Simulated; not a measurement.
# λ, α²F and ρ(T) of HfRe2 in the C11b ordering, part 2 of 4

Each step names its level of theory.

So far. Step 2 (Rough relaxation): The largest force is now 0.044 eV/Å and the largest stress component 0.45 GPa. Step 3 (Relaxing cell and atoms): The largest force is now 0.0014 eV/Å and the largest stress component 0.031 GPa.

The structure was built from a prototype and need not be the compound's stable phase.

### Step 4. Relaxing tightly for phonons

Level of this step: DFT PBE, scalar-relativistic, plane waves, PAW.

Phonons are second derivatives about the minimum, so the remaining forces must be small: the thresholds are tightened.

Input file input.yaml:

```yaml
crystal:
  lattice:
    - [3.2077238242, 0.0, 0.0]
    - [0.0, 3.2077238242, 0.0]
    - [1.6038619121, 1.6038619121, 4.8866596412]
  atoms:
    - { symbol: Hf, position: [0.0, 0.0, 0.0] }
    - { symbol: Re, position: [0.6735493728, 0.6735493728, 0.6529012544] }
    - { symbol: Re, position: [0.3264506272, 0.3264506272, 0.3470987456] }
kpoints:
  mp_grid: { grid: [10, 10, 10] }
hamiltonian:
  xc: pbe
scf:
  occupations: { method: methfessel_paxton, width: 0.2 }
output:
  forces: true
  stress: true
  eigenvalues: true
relax:
  adjacent_minimum: "off"
  f_tol: 0.001
  max_steps: 60
  cell: { stress_tol: 0.01 }
```

The run is started by

```
$ dft run input.yaml --threads 4 --pin off --max-ram 8192MiB --backend cpu --events-out ev --progress --plain --runs-dir out
```

Numbers of over 12 decimals in the logs are rounded to 6 here.

The program printed:

```text
[the first part of the log is left out]
  E_vxc        = -873.936022  (∫ρ·V_xc dr)
  E_paw        = -24247.455166  (= ΣΔE_a)
  E_vpaw       = 1131.896379  (= ΣTr[D̂ρ^β])
  E_aug_tail   = -0.000153  (compensation charges beyond the density's cutoff)
  E_ewald      = -8826.109688
  E_smearing   = 0.002581  (= −TS)
  E_closure    = -0.000000  (closes the sum)
  Σ components = -37458.004261   (vs F -37458.004261, Δ=0.00e0)
--- Forces (eV/Å), atoms counted from 1 ---
  atom   1  Hf     0.00000000     0.00000000     0.00000000
[...]
0.000000      -0.001247       0.000000
        0.000000       0.000000      -0.000467
  P = ⅓ Tr σ = -0.0010 GPa (-0.010 kbar)
--- Band table (eV; the first three rows and the last of 102) ---
[...]
--- Relaxed structure (3 steps of the walk, 2 accepted, 1 SCFs on fresh bases) ---
[...]
cell:  # Å, volume = 50.2790 Å³
    - [3.207791, 0.0, 0.0]
    - [0.0, 3.207791, 0.0]
    - [1.603896, 1.603896, 4.886231]
  atoms:
    - { symbol: Hf, position: [0.0, 0, 0.0] }
    - { symbol: Re, position: [0.673546, 0.673546, 0.652908] }
    - { symbol: Re, position: [0.326454, 0.326454, 0.347092] }
```

Run time: 9.7 s. Hardware: 4 threads of Arm Neoverse V2, shared host; peak memory 0.47 GiB.

Little changed from the start: no atom moved by 0.005 Å and no cell edge by 0.1 %.

This step gave:

```
pressure : -9.87e-4 GPa
```

The largest force is now 7.3e-5 eV/Å and the largest stress component 0.0012 GPa, small enough for phonons.

### Step 5. Lattice stability: q 2×2×2, k 6×6×6

Before any scattering is computed, the phonons show whether the structure is a minimum.

Input file input.yaml:

```yaml
crystal:
  lattice:
    - [3.2077913271, 0.0, 0.0]
    - [0.0, 3.2077913271, 0.0]
    - [1.6038956636, 1.6038956636, 4.8862313933]
  atoms:
    - { symbol: Hf, position: [0.0, 0.0, 0.0] }
    - { symbol: Re, position: [0.6735459287, 0.6735459287, 0.6529081425] }
    - { symbol: Re, position: [0.3264540713, 0.3264540713, 0.3470918575] }
kpoints:
  mp_grid: { grid: [6, 6, 6] }
hamiltonian:
  xc: pbe
scf:
  occupations: { method: methfessel_paxton, width: 0.2 }
output:
  eigenvalues: true
phonons:
  method: dfpt
  qmesh: [2, 2, 2]
  temperatures: { t_max: 1000, t_step: 50 }
  qpath:
    path:
      - [[0.0, 0.0, 0.0], [0.5, 0.5, 0.5], [0.5, 0.5, 0.75], [0.5, 0.0, 0.5], [0.0, 0.0, 0.0], [0.0, 0.0, 0.5], [0.44612663, 0.0, 0.72306331]]
      - [[0.55387337, 0.0, 0.27693669], [0.0, 0.0, 0.0]]
      - [[0.5, 0.5, 0.5], [0.55387337, 0.44612663, 0.5]]
      - [[0.44612663, 0.44612663, 0.94612663], [0.0, 0.0, 0.5]]
    npoints: 10
```

The program printed:

```text
Warning: phonons: the dynamical matrix that this run interpolates holds no multipole term above the dipole-dipole one, and a site of this crystal is no centre of inversion, so its interpolated transverse optical and acoustic branches and sound speeds can stay off near Gamma, and the density of states and the thermodynamics with them. What a run solves at a wave vector of phonons.qpoints, Gamma apart, where the deck admits one, is free of this, and under fd what a larger phonons.supercell samples
[...]
Crystal: 3 atoms, lattice volume = 50.279 Å³
Basis set: ecut = 420 eV, 965 PW (Γ), exchange–correlation on 80×80×80 points (8 copies of the dense FFT grid, shifted against one another)
Bands: 34, of which v1, the nominal top of the filled ones, is band 28 counted from 1 (27 counted from 0)
Symmetry: 16 space group operations
k-points: 30 of 216
[...]
SCF iter   1: F=—  HF=-37458.019820 eV  |F-HF|=—  |Δ(HF+E_count)|=         —  Δρ=4.99e-3  dr2=6.36e-3  ethr=1.77e-3  ⟨swp⟩=4.8  Hψ=3317  notcnv=0
[...]
SCF iter  10: F=-37458.021121 eV  HF=-37458.021121 eV  |F-HF|=1.46e-11  |Δ(HF+E_count)|=  8.73e-11  S|Δr|=    0.00e0  Δρ=5.97e-8  dr2=9.69e-13  ethr=1.00e-12  ⟨swp⟩=7.1  Hψ=4852  notcnv=0
SCF 1 converged in 10 iterations: F = -37458.021121 eV  dr2 = 9.69e-13
[...]
SCF iter   1: F=—  HF=-37458.021120 eV  |F-HF|=—  |Δ(HF+E_count)|=         —  Δρ=2.33e-7  dr2=1.71e-11  ethr=1.26e-8  ⟨swp⟩=3.8  Hψ=6504  notcnv=0
eigensolver tolerance schedule: the retry pair's looser diagonalisation over-reported the residual by 410971.86 of it (diagonalisation noise at an unbounded share of the residual, at the tolerance the schedule requests for it); recorded, not acted on — ethr = c·dr2/N_el stays at c = 1.0e-1
[...]
SCF iter   2: F=—  HF=-37458.021121 eV  |F-HF|=—  |Δ(HF+E_count)|=   1.10e-6  S|Δr|=    0.00e0  Δρ=1.20e-7  dr2=4.31e-12  ethr=1.00e-12  ⟨swp⟩=3.7  Hψ=4963  notcnv=0
SCF iter   3: F=-37458.021121 eV  HF=-37458.021121 eV  |F-HF|=7.28e-12  |Δ(HF+E_count)|=    0.00e0  S|Δr|=    0.00e0  Δρ=8.63e-8  dr2=2.59e-12  ethr=1.00e-12  ⟨swp⟩=2.0  Hψ=2305  notcnv=0
SCF 2 converged in 3 iterations: F = -37458.021121 eV  dr2 = 2.59e-12
phonons: the bands overlap, so this run is a metal and interpolates without the dipole-dipole term. If the crystal is really an insulator or semiconductor, its LO-TO splitting is missing
NSCF: frozen V_eff on 30 k-points
[...]
DFPT response loops at q = (0, 0, 0) (fractional): preconditioner auto → Kerker (q_TF=auto, 2.778 Å⁻¹) (partly filled bands, converged f_vac=0.000); β = 1.00, the filter's whole step (`scf.mixing.beta` (0.50) is not read by the response loops under this deck's `scf.mixing.preconditioner`; to damp them name `kerker` or `kerker_dos`, under which they read `scf.mixing.beta`, and type it under 1.00, their step now; both keys bind the ground state too); Broyden in place of MSR1
[...]
SCF converged after 10 iterations
Stability not checked: this state was not tested for a lower state beside it, because cold or Methfessel-Paxton smearing, or corrected tetrahedra, fill the levels in a way that the test cannot read (fill_not_monotonic; see scf.lower_state_search)
Free energy (F): -37458.021121 eV
[...]
Internal energy: -37458.020564 eV  (E = F + TS)
E sigma→0 (E₀):  -37458.020982 eV
Entropy (-TS):   -0.000557 eV (-0.186 meV/atom)
Fermi energy:    23.285361 eV
[...]
--- Band table (eV; the first three rows and the last of 30) ---
  k-point 0: bands = [... 24 lower, 21.4226, 21.4226, 21.4578, 23.2780, 23.2780, 24.9821, 25.3412, 25.4351, ... 2 higher]
  k-point 1: bands = [... 24 lower, 21.3893, 21.3893, 21.5231, 23.0015, 23.0015, 24.7558, 24.8621, 25.0657, ... 2 higher]
  k-point 2: bands = [... 24 lower, 21.3234, 21.3234, 21.6721, 22.6195, 22.6195, 24.1787, 24.3366, 24.7291, ... 2 higher]
  k-point 29: bands = [... 24 lower, 20.2840, 20.7736, 22.6094, 23.5248, 24.3310, 24.6962, 24.7115, 24.7498, ... 2 higher]
--- Phonons (Γ-DFPT): 4 representative perturbations + reference (Σ response iterations 12) ---
  ASR residual: 2.646e-5 → 0.000e0 eV/Å²; symmetrization residual: 4.355e-6 eV/Å²
  ASR residual per site (eV/Å²): 1.54e-5 2.65e-5 2.65e-5
  Γ frequencies (cm⁻¹): 0.00 0.00 0.00 127.29 127.29 147.83 147.83 187.78 192.46
--- Phonons (arbitrary-q DFPT): 4 irreducible q on the 2×2×2 mesh ---
  q = [0.0000, 0.0000, 0.0000] (star 1, of the zone-centre solve; hermiticity 5.25e-7, symmetrization 1.72e-10): -0.00 -0.00 0.00 127.29 127.29 147.83 147.83 187.78 192.46
  q = [0.0000, 0.0000, -0.5000] (star 1, 4 solved perturbations in 152 linear systems a pass and spin channel, the states on 46 of 216 k-point pairs; hermiticity 2.93e-5, symmetrization 1.31e-4): 89.76 89.76 95.24 95.24 111.13 150.84 151.98 151.98 158.23
  q = [0.0000, -0.5000, 0.0000] (star 4, 6 solved perturbations on 68 of 216 k-point pairs; hermiticity 1.73e-6, symmetrization 9.76e-11): 105.33 116.34 117.53 127.47 127.50 127.65 174.90 194.45 196.98
[...]
sum rule: each row above includes the acoustic sum rule's correction from the zone centre's row sums; it moved no ω² by more than (0.20 cm⁻¹)²
  mesh force constants: q→R imaginary residual 1.60e-17; ASR residual 2.646e-5 → 0.000e0 eV/Å²; symmetrization residual 2.309e-14 eV/Å²
  interpolated dispersion: 94 rows × 9 modes
  density of states and harmonic sums: on the 20×20×14 q-mesh, interpolated from the force constants of a 2×2×2 supercell (no non-analytic term)
  largest difference from the sums on the solved wave vectors: F 7.86e-2 eV, S 1.11e-4 and C_V 3.23e-5 eV/K
  zero-point energy: 0.078438 eV/cell   skipped modes (ω ≤ 0): 3   left out of the sums: 5.95e-5 of the cell's modes: C_V's classical limit lies that fraction below 3 k_B per atom; for a crystal, a wire or a layer, F and S can be off by more, and a phonons.interpolated_qmesh denser along its periods is the remedy for the sampling
```

Elapsed: 52 s, on 4 threads; peak memory 0.77 GiB; 3.2 min of CPU time.

Reading the cycles: dr2 is the Hartree energy of the density residual (eV), the measure of convergence; HF is the Harris–Foulkes estimate of the energy, which meets the free energy F at convergence.

Numbers from this step:

* zero point energy: 0.07844 eV/cell
* share of imaginary modes in the plain interpolation between solved wavevectors: 0
* highest frequency, solved or plainly interpolated: 200.5 cm⁻¹
* Debye temperature (second moment): 269 K

Solved on the 2×2×2 mesh alone; all other wavevectors are interpolated. The phonon branches at the labelled points (cm⁻¹):

| point | branch 1 | branch 2 | branch 3 | branch 4 | branch 5 | branch 6 | branch 7 | branch 8 | branch 9 |
| --- | --- | --- | --- | --- | --- | --- | --- | --- | --- |
| Γ | 0 | 0 | 0 | 127 | 127 | 148 | 148 | 188 | 192 |
| halfway | 94 | 94 | 117 | 126 | 153 | 154 | 170 | 182 | 185 |
| X | 117 | 124 | 131 | 145 | 149 | 162 | 167 | 192 | 200 |
| halfway | 118 | 125 | 127 | 147 | 149 | 163 | 164 | 194 | 200 |
| P | 122 | 122 | 126 | 145 | 157 | 157 | 164 | 197 | 197 |
| halfway | 112 | 118 | 131 | 132 | 140 | 148 | 180 | 186 | 194 |
| N | 105 | 116 | 118 | 128 | 128 | 128 | 175 | 194 | 197 |
| halfway | 74 | 76 | 115 | 126 | 127 | 139 | 154 | 187 | 192 |
| Γ | 0 | 0 | 0 | 127 | 127 | 148 | 148 | 188 | 192 |
| halfway | 50 | 50 | 66 | 120 | 120 | 149 | 149 | 171 | 181 |
| M | 90 | 90 | 95 | 95 | 111 | 151 | 152 | 152 | 158 |
| halfway | 95 | 97 | 98 | 103 | 146 | 147 | 152 | 169 | 170 |
| S | 104 | 109 | 116 | 123 | 129 | 139 | 174 | 193 | 194 |
| jump to S0 | 104 | 109 | 116 | 123 | 129 | 139 | 174 | 193 | 194 |
| halfway | 77 | 83 | 118 | 127 | 130 | 135 | 154 | 193 | 193 |
| Γ | 0 | 0 | 0 | 127 | 127 | 148 | 148 | 188 | 192 |
| jump to X | 117 | 124 | 131 | 145 | 149 | 162 | 167 | 192 | 200 |
| halfway | 117 | 125 | 131 | 144 | 148 | 159 | 170 | 192 | 200 |
| R | 118 | 125 | 130 | 143 | 147 | 154 | 173 | 191 | 200 |
| jump to G | 118 | 125 | 130 | 143 | 147 | 154 | 173 | 191 | 200 |
| halfway | 105 | 105 | 116 | 116 | 147 | 149 | 158 | 174 | 179 |
| M | 90 | 90 | 95 | 95 | 111 | 151 | 152 | 152 | 158 |

The phonon branches as a text plot (rows in cm⁻¹; labels by their first letter):

```
    196 |**      ***************   **          ****   ****
    188 |****** ***    ****   ********       **    ****** **
    180 |     ***      ****          **     *           *****
    171 |     ****    *    ***        **    *****      *   ***
    163 |    * *******        *        *  **     *     *      **
    155 |  ** *   * *****      ***     ******     ***       *****
    146 |*** *     *******       ******    ****     ***** ****
    138 |  ***    *     ***   ***          * **    *    ***   *
    129 |**   **************** ******     *    ************
    121 |  *** ** **************     **       ****     *****   *
    113 |     * ***    ***  **  *      ***   ****          ***  *
    104 |      *          ****              ****** *        * *
     96 |   * *               *         *****     *          ****
     88 |                      *       ***        *            **
     79 |    *                  **                  *
     71 |                       *      *           *
     63 |  **                         *            *
     54 |                         *   *             **
     46 |  *                     *                  *
     38 | *                          *               *
     29 |                         ** *               **
     21 | *                                           *
     13 |                          **                 *
      4 |*
         Γ         X P      N       Γ   M     S|S    Γ|R|G      M
```

Lowest modes at the softest wavevector of the mesh. Modes at q = (0.000, 0.000, 0.500), with each element's share of the kinetic energy:

| mode | frequency (cm⁻¹) | Hf % | Re % |
| --- | --- | --- | --- |
| 1 | 89.8 | 0 | 100 |
| 2 | 89.8 | 0 | 100 |
| 3 | 95.2 | 71 | 29 |
| 4 | 95.2 | 71 | 29 |
| 5 | 111.1 | 0 | 100 |
| 6 | 150.8 | 100 | 0 |

Displacements in mode 2 (89.8 cm⁻¹), the largest set to 1, in the home cell (x, y, z of the real part, then of the imaginary part):
```
Hf1  0.00  0.00  0.00  0.00  0.00  0.00
Re2 -1.00 -0.16  0.00 -0.03  0.21  0.00
Re3 -1.00 -0.16  0.00 -0.03  0.21  0.00
```

Displacements in mode 6 (150.8 cm⁻¹), the largest set to 1, in the home cell:
```
Hf1 0.00 0.00 1.00
Re2 0.00 0.00 0.00
Re3 0.00 0.00 0.00
```

Among the solved wavevectors the lowest mode, translations apart, is 89.8 cm⁻¹, so these are real on this k mesh.

### Step 6. Electron–phonon run: q 2×2×2, k 6×6×6, scattering 8×8×8

A first run on coarse meshes.

input.yaml, as its differences from that of step 5:

```diff
@@ -28 +28,5 @@
     npoints: 10
+  electrical_resistivity:
+    mesh: [8, 8, 8]
+    temperatures: [20.0, 50.0, 77.0, 100.0, 150.0, 200.0, 300.0, 400.0, 600.0, 800.0]
+  electron_occupations: "off"
```

The program printed:

```text
[...]
Crystal: 3 atoms, lattice volume = 50.279 Å³
Basis set: ecut = 420 eV, 965 PW (Γ), exchange–correlation on 80×80×80 points (8 copies of the dense FFT grid, shifted against one another)
Bands: 34, of which v1, the nominal top of the filled ones, is band 28 counted from 1 (27 counted from 0)
Symmetry: 16 space group operations
k-points: 30 of 216
[...]
SCF iter   1: F=—  HF=-37458.019820 eV  |F-HF|=—  |Δ(HF+E_count)|=         —  Δρ=4.99e-3  dr2=6.36e-3  ethr=1.77e-3  ⟨swp⟩=4.8  Hψ=3317  notcnv=0
[...]
SCF iter  10: F=-37458.021121 eV  HF=-37458.021121 eV  |F-HF|=1.46e-11  |Δ(HF+E_count)|=  8.73e-11  S|Δr|=    0.00e0  Δρ=5.97e-8  dr2=9.69e-13  ethr=1.00e-12  ⟨swp⟩=7.1  Hψ=4852  notcnv=0
SCF 1 converged in 10 iterations: F = -37458.021121 eV  dr2 = 9.69e-13
[...]
SCF iter   3: F=-37458.021121 eV  HF=-37458.021121 eV  |F-HF|=7.28e-12  |Δ(HF+E_count)|=    0.00e0  S|Δr|=    0.00e0  Δρ=8.63e-8  dr2=2.59e-12  ethr=1.00e-12  ⟨swp⟩=2.0  Hψ=2305  notcnv=0
SCF 2 converged in 3 iterations: F = -37458.021121 eV  dr2 = 2.59e-12
[...]
SCF iter   1: F=—  HF=-37458.019820 eV  |F-HF|=—  |Δ(HF+E_count)|=         —  Δρ=4.99e-3  dr2=6.36e-3  ethr=1.77e-3  ⟨swp⟩=4.8  Hψ=3317  notcnv=0
[...]
SCF iter  10: F=-37458.021121 eV  HF=-37458.021121 eV  |F-HF|=0.00e0  |Δ(HF+E_count)|=  8.73e-11  S|Δr|=    0.00e0  Δρ=5.96e-8  dr2=9.66e-13  ethr=1.00e-12  ⟨swp⟩=3.9  Hψ=2935  notcnv=0
SCF 3 converged in 10 iterations: F = -37458.021121 eV  dr2 = 9.66e-13
[...]
SCF converged after 10 iterations
[...]
Free energy (F): -37458.021121 eV
[...]
Internal energy: -37458.020564 eV  (E = F + TS)
E sigma→0 (E₀):  -37458.020982 eV
Entropy (-TS):   -0.000557 eV (-0.186 meV/atom)
Fermi energy:    23.285361 eV
[...]
--- Band table (eV; the first three rows and the last of 30) ---
  k-point 0: bands = [... 24 lower, 21.4226, 21.4226, 21.4578, 23.2780, 23.2780, 24.9821, 25.3412, 25.4351, ... 2 higher]
  k-point 1: bands = [... 24 lower, 21.3893, 21.3893, 21.5231, 23.0015, 23.0015, 24.7558, 24.8621, 25.0657, ... 2 higher]
  k-point 2: bands = [... 24 lower, 21.3234, 21.3234, 21.6721, 22.6195, 22.6195, 24.1787, 24.3366, 24.7291, ... 2 higher]
  k-point 29: bands = [... 24 lower, 20.2840, 20.7736, 22.6094, 23.5248, 24.3310, 24.6962, 24.7115, 24.7498, ... 2 higher]
[...]
ASR residual: 1.607e-5 → 0.000e0 eV/Å²; symmetrization residual: 2.768e-7 eV/Å²
  ASR residual per site (eV/Å²): 1.61e-5 6.78e-6 6.78e-6
  Γ frequencies (cm⁻¹): 0.00 0.00 0.00 127.29 127.29 147.83 147.83 187.78 192.45
--- Phonons (arbitrary-q DFPT): 4 irreducible q on the 2×2×2 mesh ---
[...]
interpolated dispersion: 94 rows × 9 modes
[...]
--- Electrical resistivity: potentials and phonons of a 2×2×2 supercell ---
  scattering by harmonic phonons alone, with no dipole-dipole term; scattering by other electrons, impurities, surfaces and spin disorder is left out, and so is spin–orbit coupling
  the resistivity is that of a variational response, whose dependence on the energy is improved iteratively
  at the Fermi level of each mesh (of a tensor a third of its trace):
           mesh   spin    states/(eV spin)  plasma energy (eV)         λ      λ_tr    ħω_log (meV)
          8×8×8                     2.0967              4.5869    1.0500    0.9333          18.325
          4×4×4                     0.7080              3.5580    0.2896    0.2942          16.670
  resistivity on the deck's mesh, µΩ·cm:
     T (K)       trace/3  mesh converged            xx            yy            zz    lowest order   relaxation time
     20.00     1.0729e-2              no     1.0294e-2     1.0294e-2     1.1598e-2       2.9439e-2         1.1674e-2
     50.00     7.4927e-1              no     7.1738e-1     7.1738e-1     8.1304e-1        1.2141e0         7.5818e-1
     77.00      2.5152e0              no      2.4058e0      2.4058e0      2.7341e0        3.2599e0          2.5337e0
    100.00      4.3085e0              no      4.1181e0      4.1181e0      4.6893e0        5.0903e0          4.3321e0
    150.00      8.1228e0              no      7.7548e0      7.7548e0      8.8588e0        8.9069e0          8.1534e0
    200.00      1.1626e1              no      1.1094e1      1.1094e1      1.2689e1        1.2514e1          1.1663e1
    300.00      1.8163e1              no      1.7336e1      1.7336e1      1.9816e1        1.9292e1          1.8215e1
    400.00      2.4172e1              no      2.3102e1      2.3102e1      2.6314e1        2.5659e1          2.4242e1
    600.00      3.5508e1              no      3.4017e1      3.4017e1      3.8488e1        3.7803e1          3.5609e1
    800.00      4.6257e1              no      4.4393e1      4.4393e1      4.9987e1        4.9871e1          4.6387e1
  mean free path at 20 K (of a tensor a third of its trace): 20668 nm by what each carries, 12765 by the Fermi surface alone
  Hall coefficient in a weak field at 20 K (a third of the trace): 4.048e-10 m³/C (how far it moves between the two finest meshes is not known); by each state's relaxation time: 3.619e-10 m³/C; by a constant relaxation time: 1.724e-10 m³/C
[...]
the resistivity times a path that all electrons share, by the Fermi surface of the deck's mesh alone (a third of the trace): 1.369e-15 Ω·m²
  not converged in the mesh (λ; λ_tr; the resistivity at 20 K by 41.34 %; the resistivity at 50 K by 115.28 %; the resistivity at 77 K by 129.11 %; the resistivity at 100 K by 128.61 %; the resistivity at 150 K by 127.69 %; the resistivity at 200 K by 122.21 %; the resistivity at 300 K by 118.31 %; the resistivity at 400 K by 118.38 %; the resistivity at 600 K by 119.09 %; the resistivity at 800 K by 122.46 %): betwe [...]
  vibrations of 8 cells: unjudged by the run; compare a larger repeat
  the changes of the potential over all sites missed a rigid shift's by 0.00 % (the site terms' by 0.02 %)
  between the force constants' wavevectors the phonons are obtained by Fourier interpolation alone: phonons.electron_occupations is off
```

It took 100 s on 4 threads; peak memory 0.89 GiB.

This step gave:

| Item | Value |
| --- | --- |
| resistivity at 300 K | 18.16 μΩ cm, mean of the axes |
| coupling constant λ | 1.05 |
| density of states at the Fermi level | 2.097 states/eV a spin and cell |
| log mean phonon energy ħω_log | 18.32 meV |
| transport coupling constant λ_tr | 0.9656, 0.9656, 0.8686 (xx, yy, zz) |
| Drude plasma energy | 4.709, 4.709, 4.333 eV (xx, yy, zz) |
| resistivity times mean free path | 13.19, 13.19, 14.69 × 10⁻¹⁶ Ω m² (xx, yy, zz) |
| second-moment phonon energy ħω₂ | 19.12 meV, from the broadened α²F curve |

The Eliashberg function α²F has structure finer than the step of the table below, so its rows give means over 1 meV, whole bins alone (the curve runs from 0.097 to 24.8 meV). Peaks (meV: height): α²F 15.4: 1.24, 18.9: 1.02, 21.5: 3.77, 22.8: 2.78, 23.8: 2.93; α²F tr 14.9: 0.990, 18.6: 1.13, 21.5: 0.794, 23.0: 0.814, 24.2: 0.784.

Table of Eliashberg function α²F by phonon energy; means over each step:

| phonon energy (meV) | α²F | α²F tr |
| --- | --- | --- |
| 2 | 9.2e-5 | 5.9e-5 |
| 3 | 4.1e-4 | 3.6e-4 |
| 4 | 0.00138 | 0.00138 |
| 5 | 0.00365 | 0.00371 |
| 6 | 0.00699 | 0.00646 |
| 7 | 0.0108 | 0.0108 |
| 8 | 0.0152 | 0.0165 |
| 9 | 0.0200 | 0.0251 |
| 10 | 0.0302 | 0.0428 |
| 11 | 0.0641 | 0.0916 |
| 12 | 0.116 | 0.160 |
| 13 | 0.261 | 0.387 |
| 14 | 0.324 | 0.522 |
| 15 | 0.811 | 0.906 |
| 16 | 0.669 | 0.693 |
| 17 | 0.463 | 0.607 |
| 18 | 0.780 | 0.741 |
| 19 | 0.761 | 0.860 |
| 20 | 0.340 | 0.540 |
| 21 | 1.62 | 0.620 |
| 22 | 1.02 | 0.629 |
| 23 | 1.63 | 0.654 |
| 24 | 0.888 | 0.606 |

By its own test the run is not converged in the mesh. λ = 1.05 and 18.2 μΩ cm at 300 K. The run's own test puts 118 % between its two finest meshes on the component of the resistivity at 300 K that moves most, so it is not converged. By the run's own test λ moves by 72 % between its two finest scattering meshes.

(Continued in part 3 of 4.)

[Logs are printed without paths, hosts, clocks, repeated set-up lines and the standing remarks that a program may print on its own settings, such as how far it seeks lower states.]

[Hosts, paths, dates, database ids (printed as entryN), source tags and the programs' standing remarks are cut or masked in the printed files.]
